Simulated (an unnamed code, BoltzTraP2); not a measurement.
# KSrH3 (invented, perovskite type): band edges, effective masses and transport, part 2 of 3

Aim: where do the bands of KSrH3 (invented, perovskite type) have their extrema, how heavy are electrons and holes, and what Seebeck coefficient follows?

unnamed code; DFT PBE, scalar-relativistic, plane waves, PAW.

So far, gap on the ground-state mesh (eV): step 2 (a first look on a coarse mesh) 2.82; step 3 (relaxing cell and atoms, k-mesh 6×6×6, smearing width 0.02 eV) 2.73. The relaxed cell has a = 4.784 Å (conventional setting).

## 5. Tighter thresholds

The runs that follow take small differences, which need a base closer to rest than an ordinary relaxation gives.

Contents of input.yaml:

```yaml
crystal:
  lattice:
    - [4.7842393577, 0.0, 0.0]
    - [0.0, 4.7842393577, 0.0]
    - [0.0, 0.0, 4.7842393577]
  atoms:
    - { symbol: K, position: [0.0, 0.0, 0.0] }
    - { symbol: Sr, position: [0.5, 0.5, 0.5] }
    - { symbol: H, position: [0.5, 0.5, 0.0] }
    - { symbol: H, position: [0.5, 0.0, 0.5] }
    - { symbol: H, position: [0.0, 0.5, 0.5] }
kpoints:
  mp_grid: { grid: [6, 6, 6] }
hamiltonian:
  xc: pbe
scf:
  occupations: { method: fixed }
output:
  forces: true
  stress: true
  eigenvalues: true
  write_density: true
  write_potential: true
  elf: true
  volumetric_format: npy
relax:
  adjacent_minimum: "off"
  f_tol: 0.001
  max_steps: 60
  cell: { stress_tol: 0.01 }
```

Started as:

```console
$ dft run input.yaml --threads 4 --pin off --max-ram 9216MiB --backend cpu --events-out ev --progress --plain --runs-dir out
```

Numbers of over 12 decimals in the logs are rounded to 6 here.

The program printed:

```text
[...]
Crystal: 5 atoms, lattice volume = 109.506 Å³
Basis set: ecut = 420 eV, 2103 PW (Γ), exchange–correlation on 64×64×64 points (8 copies of the dense FFT grid, shifted against one another)
Bands: 16, of which v1, the nominal top of the filled ones, is band 11 counted from 1 (10 counted from 0)
Symmetry: 48 space group operations
[...]
k-points: 20 of 216
[...]
SCF iter   1: F=—  HF=-5131.165670 eV  |F-HF|=—  |Δ(HF+E_count)|=         —  Δρ=8.42e-4  dr2=1.76e-3  ethr=1.77e-3  ⟨swp⟩=5.3  Hψ=1636  notcnv=0  defer=31
[...]
SCF iter   6: F=-5131.165450 eV  HF=-5131.165450 eV  |F-HF|=2.93e-9  |Δ(HF+E_count)|=   7.41e-8  Δρ=1.13e-6  dr2=1.31e-9  ethr=1.89e-10  ⟨swp⟩=14.8  Hψ=3214  notcnv=0
SCF 1 converged in 6 iterations: F = -5131.165450 eV  dr2 = 1.31e-9
[...]
relax step   1: F+E_penalty+E_count = -5131.16545006 eV  Δ(F+E_penalty+E_count) = +0.000e0 eV  max|allowed force component| = 1.574e-29 eV/Å  Δτ_max = 0.0000 Å  P = -0.038 GPa  Ω = 109.506 Å³  (6 SCF iters, dr2 threshold 1.00e-7 eV, accepted)
Crystal: 5 atoms, lattice volume = 109.341 Å³
[...]
SCF iter   4: F=-5131.165526 eV  HF=-5131.165526 eV  |F-HF|=6.78e-10  |Δ(HF+E_count)|=   1.72e-8  Δρ=1.11e-6  dr2=1.12e-9  ethr=1.64e-11  ⟨swp⟩=10.6  Hψ=2841  notcnv=0
SCF 2 converged in 4 iterations: F = -5131.165526 eV  dr2 = 1.12e-9
relax step   2: F+E_penalty+E_count = -5131.16552601 eV  Δ(F+E_penalty+E_count) = -7.595e-5 eV  max|allowed force component| = 3.777e-30 eV/Å  Δτ_max = 0.0000 Å  P = -0.007 GPa  Ω = 109.341 Å³  energy of the carried Pulay correction = +5.264e-5 eV  (4 SCF iters, dr2 threshold 3.61e-9 eV, accepted)
[...]
SCF iter   7: F=-5131.165504 eV  HF=-5131.165504 eV  |F-HF|=9.09e-13  |Δ(HF+E_count)|=  9.09e-12  Δρ=3.52e-8  dr2=5.48e-13  ethr=1.00e-12  ⟨swp⟩=12.4  Hψ=2311  notcnv=0
SCF 3 converged in 7 iterations: F = -5131.165504 eV  dr2 = 5.48e-13
relax step   3: F+E_penalty+E_count = -5131.16550385 eV  Δ(F+E_penalty+E_count) = +2.217e-5 eV  max|allowed force component| = 5.080e-30 eV/Å  Δτ_max = 0.0000 Å  P = -0.007 GPa  Ω = 109.341 Å³  stress off target by 7.45e-3 GPa  SCF on the basis re-selected at this cell (its energy is not comparable with the rows above)  (7 SCF iters)
[...]
SCF converged after 7 iterations
Free energy (F): -5131.165504 eV
[...]
Internal energy: -5131.165504 eV  (E = F + TS)
E sigma→0 (E₀):  -5131.165504 eV
Fermi energy:    1.542548 eV
[...]
--- Stress (GPa, compression-positive) ---
       -0.007447       0.000000       0.000000
        0.000000      -0.007447      -0.000000
        0.000000      -0.000000      -0.007447
  P = ⅓ Tr σ = -0.0074 GPa (-0.074 kbar)
--- Band table (eV; the first three rows and the last of 20) ---
  k-point 0: bands = [... 7 lower, -11.5163, -1.0060, 0.8903, 0.8903, 7.9564, 7.9564, 7.9564, 8.3845, ... 1 higher]
  k-point 1: bands = [... 7 lower, -11.5164, -0.8284, 0.9285, 0.9591, 7.2880, 7.6330, 7.6330, 8.0602, ... 1 higher]
  k-point 2: bands = [... 7 lower, -11.5166, -0.4141, 1.0088, 1.0453, 6.6902, 7.2092, 7.2092, 7.4615, ... 1 higher]
  k-point 19: bands = [... 7 lower, -11.5427, 1.5425, 1.5425, 1.5425, 5.2149, 5.2149, 5.2149, 7.5372, ... 1 higher]
--- Relaxed structure (2 steps of the walk, 2 accepted, 1 SCFs on fresh bases) ---
[...]
cell:  # Å, volume = 109.3405 Å³
    - [4.781826, 0, 0]
    - [0, 4.781826, 0]
    - [0, 0, 4.781826]
  atoms:
    - { symbol: K, position: [0, 0, 0] }
    - { symbol: Sr, position: [0.5, 0.5, 0.5] }
    - { symbol: H, position: [0.5, 0.5, 0] }
    - { symbol: H, position: [0.5, 0, 0.5] }
    - { symbol: H, position: [0, 0.5, 0.5] }
```

Elapsed: 0.93 s, on 4 threads of AMD EPYC 9R45, shared host; peak memory 0.41 GiB.

Little changed from the start: no atom moved by 0.005 Å and no cell edge by 0.1 %.

Numbers from this step:

```yaml
pressure: -0.007447 GPa
volume_per_atom: 21.87 Å³
gap_on_the_ground_state_mesh: 2.733 eV
direct_gap_on_the_ground_state_mesh: 2.806 eV
```

Electrostatic potential energy in the ac plane at fractional y = 0.500, with atoms of Sr and H within 0.2 Å of it. With pseudopotentials it is smooth inside the atoms' cores, unlike the true potential.

Ten even steps from '0' (-112 eV) to '9' (7 eV), each cell a mean:
```
99999987999999
99999999999999
99999999999999
99999998999999
99999866789999
89998610379999
58998300068997
79998400169998
99999743689999
99999988899999
99999999999999
99999999999999
99999998999999
99999975899999
```
Columns run along a (4.8 Å; values clipped at the 3rd and 97th percentile), rows up along c (4.8 Å). Atoms in or near the plane, at fractional coordinates: Sr at (0.50, 0.50), H at (0.50, 0.00), H at (0.00, 0.50).

Valence density in the ac plane at fractional y = 0.500, with atoms of Sr and H within 0.2 Å of it. It is the smooth field of the valence electrons, not physical close to the nuclei.

Ten even steps from '0' (0.0 e/Å³) to '9' (2.5 e/Å³), each cell a mean:
```
00000123100000
00000011000000
00000000000000
00000011100000
00000256410000
21002699841001
52003886961013
31002798951012
10001478620001
00000123200000
00000000000000
00000000000000
00000012100000
00000135200000
```
Columns run along a (4.8 Å), rows up along c (4.8 Å). Atoms in or near the plane, at fractional coordinates: Sr at (0.50, 0.50), H at (0.50, 0.00), H at (0.00, 0.50).

ELF in the ac plane at fractional y = 0.500, with atoms of Sr and H within 0.2 Å of it. It is the smooth field of the valence electrons, not physical close to the nuclei.

Values in units of 1e-1, 14 rows by 14 columns, each cell a mean:
```
 0.2  0.4  1.4  6.1  9.5  9.9  9.9  9.9  9.9  9.9  8.7  3.6  0.7  0.3
 0.9  0.6  0.7  2.6  6.5  8.3  8.9  9.0  8.7  7.8  4.9  1.4  0.6  0.7
 4.6  2.6  0.8  0.6  1.3  2.3  3.0  3.2  2.8  2.0  0.9  0.5  1.4  3.6
 9.3  7.6  2.9  0.4  0.6  2.2  3.9  4.4  3.3  1.4  0.4  0.9  4.9  8.7
10.0  9.6  5.5  0.8  3.1  7.0  8.3  8.4  8.0  5.7  1.4  2.0  7.8  9.9
 9.9  9.9  6.7  1.4  5.8  8.4  7.2  6.0  8.0  8.0  3.3  2.8  8.7  9.9
 9.9  9.9  7.1  1.9  6.9  8.2  3.5  0.9  6.0  8.4  4.4  3.2  9.0  9.9
 9.9  9.9  6.9  1.7  6.5  8.3  5.7  3.5  7.2  8.3  3.9  3.0  8.9  9.9
 9.9  9.8  6.1  1.0  4.3  7.9  8.3  8.2  8.4  7.0  2.2  2.3  8.3  9.9
 9.8  8.8  4.1  0.5  1.4  4.3  6.5  6.9  5.8  3.1  0.6  1.3  6.5  9.5
 7.2  4.7  1.4  0.3  0.5  1.0  1.7  1.9  1.4  0.8  0.4  0.6  2.6  6.1
 1.8  1.0  0.6  1.4  4.1  6.1  6.9  7.1  6.7  5.5  2.9  0.8  0.7  1.4
 0.4  0.4  1.0  4.7  8.8  9.8  9.9  9.9  9.9  9.6  7.6  2.6  0.6  0.4
 0.2  0.4  1.8  7.2  9.8  9.9  9.9  9.9  9.9 10.0  9.3  4.6  0.9  0.2
```
Columns run along a (4.8 Å), rows up along c (4.8 Å). Atoms in or near the plane, at fractional coordinates: Sr at (0.50, 0.50), H at (0.50, 0.00), H at (0.00, 0.50).

## 6. Bands over the whole zone

A mesh of 10×10×10 points at fixed density shows where the extrema lie and feeds the interpolation.

Contents of input.yaml:

```yaml
crystal:
  lattice:
    - [4.7818257625, 0.0, 0.0]
    - [0.0, 4.7818257625, 0.0]
    - [0.0, 0.0, 4.7818257625]
  atoms:
    - { symbol: K, position: [0.0, 0.0, 0.0] }
    - { symbol: Sr, position: [0.5, 0.5, 0.5] }
    - { symbol: H, position: [0.5, 0.5, 0.0] }
    - { symbol: H, position: [0.5, 0.0, 0.5] }
    - { symbol: H, position: [0.0, 0.5, 0.5] }
kpoints:
  mp_grid: { grid: [6, 6, 6] }
  band_path:
    path:
      - [[0.0, 0.0, 0.0], [0.0, 0.5, 0.0], [0.5, 0.5, 0.0], [0.0, 0.0, 0.0], [0.5, 0.5, 0.5], [0.0, 0.5, 0.0]]
      - [[0.5, 0.5, 0.5], [0.5, 0.5, 0.0]]
    npoints: 8
hamiltonian:
  xc: pbe
scf:
  occupations: { method: gaussian, width: 0.01 }
  n_extra_bands: 11
output:
  eigenvalues: true
  boltztrap: { nscf_kmesh: [10, 10, 10] }
checkpoint:
  read: start.run
  write: ck
  compress: false
  write_wavefunctions: false
  write_every: 100000
```

The program printed:

```text
Warning: checkpoint.read: basis.xc_grid differs: saved 2, current 1 (points along each axis for each point of the dense box; where the key is left out runs that use forces, runs that use the stress, dielectric runs by a finite field, finite-displacement phonons, runs of phonons.displacement_patterns under a GGA or a meta-GGA, phonons by method: dfpt, dielectric runs by the response, runs on support functions, runs on [...]
[...]
Crystal: 5 atoms, lattice volume = 109.341 Å³
Basis set: ecut = 420 eV, 2103 PW (Γ)
Bands: 22, of which v1, the nominal top of the filled ones, is band 11 counted from 1 (10 counted from 0)
Symmetry: 48 space group operations
[...]
k-points: 20 of 216
[...]
SCF iter   2: F=-5131.165612 eV  HF=-5131.165612 eV  |F-HF|=2.49e-9  |Δ(HF+E_count)|=   3.73e-8  Δρ=1.66e-6  dr2=1.21e-9  ethr=2.39e-11  ⟨swp⟩=6.5  Hψ=2011  notcnv=0
SCF 1 converged in 2 iterations: F = -5131.165612 eV  dr2 = 1.21e-9
[...]
NSCF: frozen V_eff on 50 k-points
[...]
SCF converged after 2 iterations
Free energy (F): -5131.165612 eV
[...]
Internal energy: -5131.165612 eV  (E = F + TS)
E sigma→0 (E₀):  -5131.165612 eV
Fermi energy:    2.908892 eV
[...]
--- Band table (eV; the first three rows and the last of 20) ---
  k-point 0: bands = [... 7 lower, -11.5163, -1.0060, 0.8904, 0.8904, 7.9564, 7.9564, 7.9564, 8.3845, ... 7 higher]
  k-point 1: bands = [... 7 lower, -11.5164, -0.8284, 0.9286, 0.9591, 7.2880, 7.6330, 7.6330, 8.0602, ... 7 higher]
  k-point 2: bands = [... 7 lower, -11.5166, -0.4141, 1.0088, 1.0453, 6.6902, 7.2092, 7.2092, 7.4615, ... 7 higher]
  k-point 19: bands = [... 7 lower, -11.5427, 1.5425, 1.5425, 1.5425, 5.2149, 5.2149, 5.2149, 7.5372, ... 7 higher]
```

The job ended after 0.91 s (4 threads; peak memory 0.39 GiB; 3 s of CPU time).

Numbers from this step:

```
free energy : -5131.1656 eV
```

The electronic bands at the labelled points (eV, zero at the Fermi level of the run; v1 is the highest filled band, c1 the lowest empty one):

```csv
point,v3,v2,v1,c1,c2,c3,c4
Γ,-3.92,-2.02,-2.02,5.05,5.05,5.05,5.48
halfway,-3.54,-1.94,-1.90,3.98,4.49,4.49,4.85
X,-3.06,-1.88,-1.86,3.83,4.14,4.14,4.29
halfway,-2.76,-1.71,-1.68,2.18,3.90,4.13,4.59
M,-2.51,-1.44,-1.44,1.37,3.71,3.71,4.60
halfway,-3.19,-1.85,-1.75,2.73,4.26,4.34,4.40
Γ,-3.92,-2.02,-2.02,5.05,5.05,5.05,5.48
halfway,-2.81,-1.69,-1.69,2.52,3.28,3.28,5.55
R,-1.37,-1.37,-1.37,2.31,2.31,2.31,4.63
halfway,-2.36,-1.63,-1.55,2.23,2.75,3.24,5.17
X,-3.06,-1.88,-1.86,3.83,4.14,4.14,4.29
jump to R,-1.37,-1.37,-1.37,2.31,2.31,2.31,4.63
halfway,-2.00,-1.41,-1.41,1.76,2.83,2.83,4.78
M,-2.51,-1.44,-1.44,1.37,3.71,3.71,4.60
```

On this path the gap is indirect, 2.73 eV, with the valence top at R and the conduction bottom at M. The least direct gap is 2.81 eV.

## 7. Curvature at the band edges

The curvature is taken from levels at small steps around each extremum, in 13 directions and at two step lengths.

input.yaml, the sections that differ from step 6:

```yaml
kpoints:
  mp_grid: { grid: [6, 6, 6] }
output:
  eigenvalues: true
  eigenstates:
    kpoints:
      - [0.0, -0.5, -0.5]
      - [0.00608841, -0.5, -0.5]
      - [0.0, -0.49391159, -0.5]
      - [0.0, -0.5, -0.49391159]
      - [0.004305156, -0.495694844, -0.5]
      - [0.004305156, -0.504305156, -0.5]
      - [0.004305156, -0.5, -0.495694844]
      - [0.004305156, -0.5, -0.504305156]
      [... 98 more points cut here ...]
# crystal, hamiltonian, scf, checkpoint: as in step 6
```

The program printed:

```text
[...]
Crystal: 5 atoms, lattice volume = 109.341 Å³
Basis set: ecut = 420 eV, 2103 PW (Γ)
Bands: 22, of which v1, the nominal top of the filled ones, is band 11 counted from 1 (10 counted from 0)
Symmetry: 48 space group operations
[...]
k-points: 20 of 216
[...]
SCF iter   2: F=-5131.165612 eV  HF=-5131.165612 eV  |F-HF|=2.49e-9  |Δ(HF+E_count)|=   3.73e-8  Δρ=1.66e-6  dr2=1.21e-9  ethr=2.39e-11  ⟨swp⟩=6.5  Hψ=2011  notcnv=0
SCF 1 converged in 2 iterations: F = -5131.165612 eV  dr2 = 1.21e-9
[...]
SCF converged after 2 iterations
Free energy (F): -5131.165612 eV
[...]
Internal energy: -5131.165612 eV  (E = F + TS)
E sigma→0 (E₀):  -5131.165612 eV
Fermi energy:    2.908892 eV
[...]
--- Band table (eV; the first three rows and the last of 20) ---
  k-point 0: bands = [... 7 lower, -11.5163, -1.0060, 0.8904, 0.8904, 7.9564, 7.9564, 7.9564, 8.3845, ... 7 higher]
  k-point 1: bands = [... 7 lower, -11.5164, -0.8284, 0.9286, 0.9591, 7.2880, 7.6330, 7.6330, 8.0602, ... 7 higher]
  k-point 2: bands = [... 7 lower, -11.5166, -0.4141, 1.0088, 1.0453, 6.6902, 7.2092, 7.2092, 7.4615, ... 7 higher]
  k-point 19: bands = [... 7 lower, -11.5427, 1.5425, 1.5425, 1.5425, 5.2149, 5.2149, 5.2149, 7.5372, ... 7 higher]
```

It took 0.99 s on 4 threads; peak memory 0.43 GiB; 3.4 s of CPU time.

This step gave:

| Quantity | Value |
| --- | --- |
| gap | 2.733 eV |
| least direct gap at the extrema | 2.806 eV |

Principal masses from central differences at 0.008 and 0.03 1/Å; none where several bands meet, where no mass tensor could be fitted or where the gap at the point is too small for a parabola. Band extrema:

```
      band  point    k1    k2    k3  valleys in the zone  degeneracy  E - E_VBM (eV)  direct gap there (eV)  m1 (m_e)  m2 (m_e)  m3 (m_e)  DOS mass of one valley (m_e)  conductivity mass (m_e)  non-parabolicity (1/eV)
conduction      M     0  -0.5  -0.5                    3           1           2.733                  2.806     0.448     0.448     0.938                         0.573                    0.543                        -
   valence      R  -0.5  -0.5  -0.5                    1           3               0                  3.672         -         -         -                             -                        -                        -
```

Cartesian directions of the cell. Directional masses, by row:

```
      band  point  branch from the edge  offset from the edge (eV)  m along 100 (m_e)  m along 010 (m_e)  m along 001 (m_e)  m along 110 (m_e)  m along 101 (m_e)  m along 011 (m_e)  m along 111 (m_e)
conduction      M                     1                          0              0.938              0.448              0.448              0.607              0.607              0.448              0.543
   valence      R                     1                          0               8.22               8.22               8.22               8.14               8.14               8.14               3.04
   valence      R                     2                          0               8.22               8.22               8.22               2.32               2.32               2.32               3.04
   valence      R                     3                          0              0.451              0.451              0.451              0.524              0.524              0.524              0.554
```

Band alignment, in eV, zero at the valence-band maximum:

```csv
,energy (eV)
conduction M,2.73
valence R,0.00
valence R,0.00
valence R,0.00
```

The refined gap is 2.733 eV, within a few meV of the value on the ground-state mesh. The valence top is threefold here, which spin–orbit coupling would split.

(Continued in part 3 of 3.)

[Launcher and loader lines and one remark on files are left out of these logs.]

[Logs are printed without paths, hosts, clocks, repeated set-up lines and the standing remarks that a program may print on its own settings, such as how far it seeks lower states.]

[Hosts, paths, dates, database ids (printed as entryN), source tags and the programs' standing remarks are cut or masked in the printed files.]
